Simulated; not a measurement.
**Sensitivity of the G0W0 gap of BO (GaSe-type monolayer)**

Aim: change settings of a G0W0 run on BO (GaSe-type monolayer) and see what moves.

Method: G0W0 on PBE, plane waves, PAW; PAW set soft_1.

In doubt: GW ran without a cut-off Coulomb interaction for the vacuum (step 4), so the values of those runs are not to be relied on.

## Step 1: Set-up

The cell holds 4 atoms: 2 B and 2 O. Cell: a = 2.442 Å, b = 2.442 Å, c = 29.000 Å, α = 90.0°, β = 90.0°, γ = 120.0°. Vacuum lies along c.

The structure was relaxed with PBE. The runs that relaxed it are not among those shown. The Coulomb interaction is cut off across the vacuum.

## Step 2: The base run: 6×6×1 mesh, 134 empty bands, screening to 54 eV, PAW set soft_1 files

G0W0 replaces the xc potential by the self-energy, built once from these orbitals. Only a window of levels is corrected, while the sums run over the empty bands that the input names. This step takes PAW set soft_1 files.

File input.yaml:

```yaml
crystal:
  lattice:
    - [2.442226206, 0.0, 0.0]
    - [-1.221113103, 2.1150299362, 0.0]
    - [0.0, 0.0, 29.0]
  atoms:
    - { symbol: B, position: [0.3333333333, 0.6666666667, 0.5305535553] }
    - { symbol: B, position: [0.3333333333, 0.6666666667, 0.4694464447] }
    - { symbol: O, position: [0.6666666667, 0.3333333333, 0.5503965249] }
    - { symbol: O, position: [0.6666666667, 0.3333333333, 0.4496034751] }
  periodic: [true, true, false]
kpoints:
  mp_grid: { grid: [6, 6, 1] }
hamiltonian:
  xc: pbe
  pseudopotentials: { kind: paw, paw: { folder: soft_1 } }
scf:
  occupations: { method: fixed }
gw:
  n_empty_bands: 134
  ecut_chi: 54.0
  qp_bands: [v2, c2]
  qp_kpoints: band_edges
  screening: { model: contour_deformation }
```

On the command line:

```console
$ dft run input.yaml --threads 4 --pin off --max-ram 17510MiB --backend cpu --events-out ev --progress --plain --runs-dir out
```

Numbers of over 12 decimals in the logs are rounded to 6 here.

Log:

```text
Engine: dft, aarch64-unknown-linux-gnu
Pseudopotentials: kind: paw
Pseudopotential: B, paw, valence charge 3, recommended cutoff 420 eV (normal), soft_1/B.paw
Pseudopotential: O, paw, valence charge 6, recommended cutoff 420 eV (normal), soft_1/O.paw
Functional definition: PBE
  parameter kappa = 0.804
  parameter beta = 0.066725
  exchange = pbe_x(kappa = kappa, mu = beta*pi^2/3)
  correlation = pbe_c(beta = beta)
Crystal: 4 atoms, lattice volume = 149.796 Å³
Basis set: ecut = 420 eV, 2839 PW (Γ)
Bands: 13, of which v1, the nominal top of the filled ones, is band 9 counted from 1 (8 counted from 0)
Symmetry: 12 space group operations
Space group: P-6m2 (ITA 187), of the structure as read, at distance tolerance 5.3e-5 Å
k-points: 7 of 36 (time reversal used)
Non-local potential: B, projectors of the file, l = 0: 2, l = 1: 2, l = 2: 1
Non-local potential: O, projectors of the file, l = 0: 2, l = 1: 2, l = 2: 1
PAW form: soft (Blöchl's): semilocal exchange-correlation on the pseudo side does not see the compensation charge
PAW one-centre angular grid: B, 110 points (default); XC on 64 Gauss nodes
PAW one-centre angular grid: O, 110 points (default); XC on 64 Gauss nodes
Initial density: superposition of atomic densities (neutral atoms: chi_scale 0, normalization atom)
Initial wavefunctions: pseudopotential atomic-orbital guess
Functional: x = pbe(κ = 0.804, μ = 0.219515), c = pbe(β = 0.066725)
SCF iter   1: F=—  HF=-1449.936273 eV  |F-HF|=—  |Δ(HF+E_count)|=         —  Δρ=6.28e-2  dr2=4.20e0  ethr=3.10e-3  ⟨swp⟩=6.4  Hψ=666  notcnv=0  defer=10
preconditioner: auto → none  [insulator: Δε(μ)=5.341 eV  Ē_g=18.736 eV  n_scr=16 (ndim 8)  ℏωp=12.9 eV  f_vac=0.774  ε∞_Penn≈1.5]
SCF iter   2: F=—  HF=-1448.854000 eV  |F-HF|=—  |Δ(HF+E_count)|=    1.08e0  Δρ=2.81e-2  dr2=7.02e-1  ethr=3.10e-3  ⟨swp⟩=3.6  Hψ=310  notcnv=0  defer=13
SCF iter   3: F=—  HF=-1448.730116 eV  |F-HF|=—  |Δ(HF+E_count)|=   1.24e-1  Δρ=1.16e-2  dr2=1.73e-1  ethr=3.10e-3  ⟨swp⟩=2.9  Hψ=194  notcnv=0  defer=12
SCF iter   4: F=—  HF=-1448.702256 eV  |F-HF|=—  |Δ(HF+E_count)|=   2.79e-2  Δρ=3.90e-3  dr2=1.31e-2  ethr=9.59e-4  ⟨swp⟩=3.4  Hψ=241  notcnv=0  defer=14
SCF iter   5: F=—  HF=-1448.703218 eV  |F-HF|=—  |Δ(HF+E_count)|=   9.62e-4  Δρ=9.45e-4  dr2=4.57e-4  ethr=7.30e-5  ⟨swp⟩=3.4  Hψ=199  notcnv=0  defer=14
SCF iter   6: F=—  HF=-1448.703408 eV  |F-HF|=—  |Δ(HF+E_count)|=   1.90e-4  Δρ=2.59e-4  dr2=6.42e-5  ethr=2.54e-6  ⟨swp⟩=3.3  Hψ=230  notcnv=0  defer=14
SCF iter   7: F=—  HF=-1448.703389 eV  |F-HF|=—  |Δ(HF+E_count)|=   1.85e-5  Δρ=6.21e-5  dr2=3.27e-6  ethr=3.57e-7  ⟨swp⟩=3.0  Hψ=181  notcnv=0  defer=14
SCF iter   8: F=-1448.703388 eV  HF=-1448.703388 eV  |F-HF|=2.90e-8  |Δ(HF+E_count)|=   1.07e-6  Δρ=7.50e-6  dr2=5.22e-8  ethr=5.56e-10  ⟨swp⟩=11.3  Hψ=734  notcnv=0
SCF 1 converged in 8 iterations: F = -1448.703388 eV  dr2 = 5.22e-8
[...]
NSCF: frozen V_eff on 7 k-points
G₀W₀ screening: q 1/7
[... further progress lines ...]
SCF converged after 8 iterations
Free energy (F): -1448.703388 eV
Harris-Foulkes:  -1448.703388 eV  (|F-HF|=2.90e-8)
Internal energy: -1448.703388 eV  (E = F + TS)
E sigma→0 (E₀):  -1448.703388 eV
Fermi energy:    -6.675551 eV
--- Per-component energies (eV) ---
  E_band       = -283.821368
  E_kinetic    = 439.672822
  E_local      = -32944.348168  (includes V_loc(G=0)·N_el)
  E_nonlocal   = 121.116998
  E_hartree    = 16226.248655
  E_xc         = -208.401626
  E_vxc        = -259.516784  (∫ρ·V_xc dr)
  E_paw        = -482.772870  (= ΣΔE_a)
  E_vpaw       = -93.238952  (= ΣTr[D̂ρ^β])
  E_aug_tail   = 0.001593  (compensation charges beyond the density's cutoff)
  E_ewald      = 15399.779208
  E_smearing   = -0.000000  (= −TS)
  E_closure    = -0.000000  (closes the sum)
  Σ components = -1448.703388   (vs F -1448.703388, Δ=0.00e0)
--- Band table (eV; the first three rows and the last of 7) ---
  k-point 0: bands = [... 5 lower, -10.1887, -10.0054, -10.0054, -6.9360, -0.5213 (-0.5236°), -0.3554 (-0.3612°), 0.5188, 0.5985]
  k-point 1: bands = [... 5 lower, -11.3773, -10.8642, -10.6155, -6.6756, 0.2668 (0.2660°), 0.3699 (0.3681°), 1.0269, 1.4397]
  k-point 2: bands = [... 5 lower, -11.9759, -11.6412, -10.6071, -7.1024, -1.1619, 1.7923 (1.7923°), 3.1590, 3.2397]
  k-point 6: bands = [... 5 lower, -15.4708, -11.1057, -9.8844, -8.1963, -1.6527, 2.9358, 5.0997, 5.8535]
  ° read free of the cell's end (the report's vacuum.weakly_bound_levels)
--- G₀W₀: contour deformation, 5 samples at zero and on the imaginary axis and 2 off it, 36 q-points, 134 empty bands' worth ---
  eigenvalues of the whole cell's RPA ε∞ on this k-mesh (on a slab, of 1 + 4πα/V) = 1.1269, 1.5781, 1.5781; static W/v taken at q = 0 is 0.735984
  bands read: the sum over 143 bands ends inside a degenerate multiplet in 1 slot, whose members it reads at an even weight; the widest, k=0: bands 143 to 144 (counted from 1) at 1/2 each
  gw.qp_kpoints: band_edges: 7 of 7 stored k-points solved, in 2 passes; an edge of the gap read off the rows below is read off those points alone
    ik  band        ε_KS         Σx   Σc(E_QP)       V_xc       Z   E_QP_lin       E_QP  E_QP is
     0     8    -10.0054   -26.9517     4.1310   -21.7596  0.8173   -11.0765   -11.0666  root
     0     9     -6.9360   -22.1710     3.2049   -17.7715  0.8208    -8.1445    -8.1306  root
     0    10     -0.5213    -1.5052    -1.2879    -3.2848  0.9361    -0.0286    -0.0296  root
     0    11     -0.3554    -1.2769    -0.9789    -2.6611  0.9445     0.0506     0.0500  root
     1     8    -10.6155   -26.5919     4.2031   -21.2581  0.8140   -11.7582   -11.7461  root
     1     9     -6.6756   -22.6849     3.2594   -18.3081  0.8210    -7.8046    -7.7931  root
     1    10      0.2668    -3.4784    -2.1482    -6.6662  0.9029     1.3128     1.3064  root
     1    11      0.3699    -1.4101    -1.3570    -3.3069  0.9337     0.9109     0.9097  root
[...]
6     8     -9.8844   -27.2684     5.0210   -20.7787  0.7951   -11.3802   -11.3531  root
     6     9     -8.1963   -18.9361     2.8264   -14.9007  0.8119    -9.4227    -9.4053  root
     6    10     -1.6527    -9.1280    -3.4202   -14.3199  0.8415     0.1437     0.1189  root
     6    11      2.9358    -9.4919    -4.7036   -16.4560  0.7990     5.1728     5.1962  root
```

The job ended after 11 s (4 threads of Arm Neoverse V2, shared host; peak memory 0.73 GiB).

This step gave:

```
bands summed                                 : 143
plane waves in the screening matrix          : 161
q-points in the mesh                         : 36
G0W0 gap on the mesh                         : 7.705 eV
k of the valence top                         : 0, 0.1667, 0
k of the conduction bottom                   : 0, -0.5, 0
starting gap on the mesh                     : 4.816 eV
Z at the valence top                         : 0.8210
Z at the conduction bottom                   : 0.8409
least direct G0W0 gap on the computed points : 8.101 eV
```

The gap on the mesh goes from 4.82 eV to 7.71 eV, a correction of +2.89 eV. Between the two edge states, bare exchange in place of the xc potential would open the gap by 9.53 eV, and correlation takes back 6.64 eV.

## Step 3: Variant: taller cell

The cell differs from the one that the last finished run ended in (c 29.000 → 41.000 Å).

input.yaml, the sections that differ from step 2:

```yaml
crystal:
  lattice:
    - [2.442226206, 0.0, 0.0]
    - [-1.221113103, 2.1150299362, 0.0]
    - [0.0, 0.0, 41.0]
  atoms:
    - { symbol: B, position: [0.3333333333, 0.6666666667, 0.5216110513] }
    - { symbol: B, position: [0.3333333333, 0.6666666667, 0.4783889487] }
    - { symbol: O, position: [0.6666666667, 0.3333333333, 0.5356463225] }
    - { symbol: O, position: [0.6666666667, 0.3333333333, 0.4643536775] }
  periodic: [true, true, false]
gw:
  n_empty_bands: 190
  ecut_chi: 54.0
  qp_bands: [v2, c2]
  qp_kpoints: band_edges
  screening: { model: contour_deformation }
# kpoints, hamiltonian, scf: as in step 2
```

Log:

```text
[...]
Crystal: 4 atoms, lattice volume = 211.781 Å³
Basis set: ecut = 420 eV, 4007 PW (Γ)
Bands: 13, of which v1, the nominal top of the filled ones, is band 9 counted from 1 (8 counted from 0)
Symmetry: 12 space group operations
[...]
k-points: 7 of 36 (time reversal used)
[...]
SCF iter   1: F=—  HF=-1449.936941 eV  |F-HF|=—  |Δ(HF+E_count)|=         —  Δρ=5.29e-2  dr2=4.20e0  ethr=3.10e-3  ⟨swp⟩=6.7  Hψ=689  notcnv=0  defer=12
[...]
SCF iter   7: F=-1448.703484 eV  HF=-1448.703484 eV  |F-HF|=5.53e-8  |Δ(HF+E_count)|=   1.07e-6  Δρ=8.99e-6  dr2=6.27e-8  ethr=5.56e-10  ⟨swp⟩=13.6  Hψ=892  notcnv=0
SCF 1 converged in 7 iterations: F = -1448.703484 eV  dr2 = 6.27e-8
[...]
NSCF: frozen V_eff on 7 k-points
G₀W₀ screening: q 1/7
[... further progress lines ...]
SCF converged after 7 iterations
Free energy (F): -1448.703484 eV
[...]
Internal energy: -1448.703484 eV  (E = F + TS)
E sigma→0 (E₀):  -1448.703484 eV
Fermi energy:    -6.675446 eV
[...]
--- Band table (eV; the first three rows and the last of 7) ---
  k-point 0: bands = [... 5 lower, -10.1887, -10.0053, -10.0053, -6.9359, -0.5241 (-0.5241°), -0.3626 (-0.3628°), 0.1302, 0.1541]
  k-point 1: bands = [... 5 lower, -11.3772, -10.8641, -10.6154, -6.6754, 0.2659 (0.2659°), 0.3677 (0.3677°), 0.9577, 1.0600]
  k-point 2: bands = [... 5 lower, -11.9758, -11.6411, -10.6071, -7.1023, -1.1617, 1.7923 (1.7923°), 3.1569, 3.2369]
  k-point 6: bands = [... 5 lower, -15.4707, -11.1056, -9.8844, -8.1961, -1.6526, 2.9360, 5.0998, 5.8535]
  ° read free of the cell's end (the report's vacuum.weakly_bound_levels)
[...]
0     8    -10.0053   -26.9519     4.1287   -21.7596  0.8172   -11.0788   -11.0689  root
     0     9     -6.9359   -22.1708     3.2007   -17.7714  0.8207    -8.1487    -8.1346  root
     0    10     -0.5241    -1.4813    -1.2721    -3.2359  0.9368    -0.0406    -0.0416  root
     0    11     -0.3626    -1.2221    -0.9456    -2.5534  0.9462     0.0236     0.0231  root
     1     8    -10.6154   -26.5920     4.2006   -21.2581  0.8139   -11.7607   -11.7486  root
     1     9     -6.6754   -22.6849     3.2544   -18.3080  0.8210    -7.8095    -7.7979  root
     1    10      0.2659    -3.4568    -2.1392    -6.6266  0.9034     1.3026     1.2964  root
     1    11      0.3677    -1.3928    -1.3440    -3.2688  0.9343     0.9010     0.8997  root
[...]
6     8     -9.8844   -27.2685     5.0174   -20.7786  0.7951   -11.3840   -11.3568  root
     6     9     -8.1961   -18.9361     2.8215   -14.9007  0.8119    -9.4275    -9.4100  root
     6    10     -1.6526    -9.1280    -3.4273   -14.3198  0.8415     0.1365     0.1120  root
     6    11      2.9360    -9.4918    -4.7109   -16.4559  0.7990     5.1669     5.1893  root
```

It took 24 s on 4 threads; peak memory 1.2 GiB.

The G0W0 gap on the mesh is 7.703 eV.

Against the base:

```
        setting  base  variant
    empty bands   134      190
cell height (Å)  29.0     41.0
```

```
                                    quantity  variant   base
                    starting gap on the mesh    4.816  4.816
                        G0W0 gap on the mesh    7.703  7.705
least direct G0W0 gap on the computed points    8.093  8.101
                        Z at the valence top    0.821  0.821
                  Z at the conduction bottom    0.841  0.841
```

## Step 4: Variant: repeated sheets, Coulomb interaction not cut

The cell differs from the one that the last finished run ended in (c 41.000 → 10.900 Å).

input.yaml, the sections that differ from step 3:

```yaml
crystal:
  lattice:
    - [2.442226206, 0.0, 0.0]
    - [-1.221113103, 2.1150299362, 0.0]
    - [0.0, 0.0, 10.9]
  atoms:
    - { symbol: B, position: [0.3333333333, 0.6666666667, 0.5812892756] }
    - { symbol: B, position: [0.3333333333, 0.6666666667, 0.4187107244] }
    - { symbol: O, position: [0.6666666667, 0.3333333333, 0.6340824973] }
    - { symbol: O, position: [0.6666666667, 0.3333333333, 0.3659175027] }
  periodic: [true, true, true]
gw:
  n_empty_bands: 50
  ecut_chi: 54.0
  qp_bands: [v2, c2]
  qp_kpoints: band_edges
  screening: { model: contour_deformation }
# kpoints, hamiltonian, scf: as in step 3
```

Log:

```text
[...]
Crystal: 4 atoms, lattice volume = 56.303 Å³
Basis set: ecut = 420 eV, 1075 PW (Γ)
Bands: 13, of which v1, the nominal top of the filled ones, is band 9 counted from 1 (8 counted from 0)
Symmetry: 12 space group operations
[...]
k-points: 7 of 36 (time reversal used)
[...]
SCF iter   1: F=—  HF=-1449.935977 eV  |F-HF|=—  |Δ(HF+E_count)|=         —  Δρ=1.03e-1  dr2=4.22e0  ethr=3.10e-3  ⟨swp⟩=5.3  Hψ=522  notcnv=0  defer=13
[...]
SCF iter   8: F=-1448.703925 eV  HF=-1448.703925 eV  |F-HF|=1.96e-8  |Δ(HF+E_count)|=   1.44e-7  Δρ=4.69e-6  dr2=2.79e-8  ethr=5.56e-10  ⟨swp⟩=7.3  Hψ=460  notcnv=0
SCF 1 converged in 8 iterations: F = -1448.703925 eV  dr2 = 2.79e-8
[...]
G₀W₀ screening: q 1/7
[... further progress lines ...]
[...]
SCF converged after 8 iterations
Free energy (F): -1448.703925 eV
[...]
Internal energy: -1448.703925 eV  (E = F + TS)
E sigma→0 (E₀):  -1448.703925 eV
Fermi energy:    0.801584 eV
[...]
--- Band table (eV; the first three rows and the last of 7) ---
  k-point 0: bands = [... 5 lower, -2.7110, -2.5276, -2.5276, 0.5404, 6.8206, 7.6866, 9.4685, 9.7229]
  k-point 1: bands = [... 5 lower, -3.8993, -3.3863, -3.1376, 0.8016, 7.4957, 8.5267, 8.5441, 10.5519]
  k-point 2: bands = [... 5 lower, -4.4981, -4.1635, -3.1291, 0.3753, 6.3142, 9.2950, 10.3199, 11.4131]
  k-point 6: bands = [... 5 lower, -7.9932, -3.6278, -2.4064, -0.7187, 5.8251, 10.4134, 12.5789, 13.3359]
[...]
0     8     -2.5276   -26.9593     4.3217   -21.7597  0.8138    -3.4123    -3.4056  root
     0     9      0.5404   -22.2417     3.4404   -17.7566  0.8168    -0.5150    -0.5043  root
     0    10      6.8206    -1.4939    -1.3822    -3.2086  0.9257     7.1535     7.1530  root
     0    11      7.6866    -3.8766    -2.4582    -7.2471  0.8923     8.6043     8.5989  root
     1     8     -3.1376   -26.6018     4.3922   -21.2580  0.8104    -4.0978    -4.0893  root
     1     9      0.8016   -22.7473     3.4876   -18.3008  0.8171    -0.1657    -0.1573  root
     1    10      7.4957    -2.5402    -1.9650    -5.1742  0.9071     8.1673     8.1647  root
     1    11      8.5267    -6.4844    -3.9444   -12.1962  0.8464    10.3316    10.2942  root
[...]
6     8     -2.4064   -27.3079     5.2166   -20.7782  0.7915    -3.7410    -3.7194  root
     6     9     -0.7187   -18.9683     3.0297   -14.9007  0.8081    -1.7691    -1.7565  root
     6    10      5.8251    -9.1109    -3.4949   -14.3198  0.8379     7.5622     7.5391  root
     6    11     10.4134    -9.4645    -4.8296   -16.4541  0.7967    12.6020    12.5735  root
```

Elapsed: 2.1 s, on 4 threads; peak memory 0.3 GiB.

Against the base:

```
        setting               base  variant
    empty bands                134       50
cell height (Å)               29.0     10.9
Coulomb cut-off  across the vacuum     none
```

```
                                    quantity  variant   base
                    starting gap on the mesh    4.817  4.816
                        G0W0 gap on the mesh    7.310  7.705
least direct G0W0 gap on the computed points    7.657  8.101
                        Z at the valence top    0.817  0.821
                  Z at the conduction bottom    0.926  0.841
```

## Step 5: Outcome

| Property | Result |
| --- | --- |
| base | 7.71 eV, 11 s |
| taller cell | 7.70 eV, 24 s |
| repeated sheets, Coulomb interaction not cut | 7.31 eV, 2.1 s |

Taller cell: the gap moves by −0.002 eV and the time by a factor of 2.3. The variant differs from the base in empty bands and cell height together, so the change can't be laid to one of them. Repeated sheets, Coulomb interaction not cut: the gap moves by −0.39 eV and the time by a factor of 0.19; such settings are too crude to quote. The variant differs from the base in empty bands, cell height and Coulomb cut-off together, so the change can't be laid to one of them. All runs here use a coarse mesh and modest cutoffs; they test settings and are not final values. The mesh in the plane is coarse for a sheet; gap and any exciton binding can still move on denser ones.

[Paths, hosts, dates, memory and timing lines, banners, echoed tables and standing remarks are left out of the program output.]

[Logs are printed without paths, hosts, clocks, repeated set-up lines and the standing remarks that a program may print on its own settings, such as how far it seeks lower states.]

[Runs of the session that timed out or met a known fault of the program may be left out.]

[Cells called generated may have been cut or substituted from an entry of the Crystallography Open Database or the Materials Project.]

[Hosts, paths, dates, database ids (printed as entryN), source tags and the programs' standing remarks are cut or masked in the printed files.]
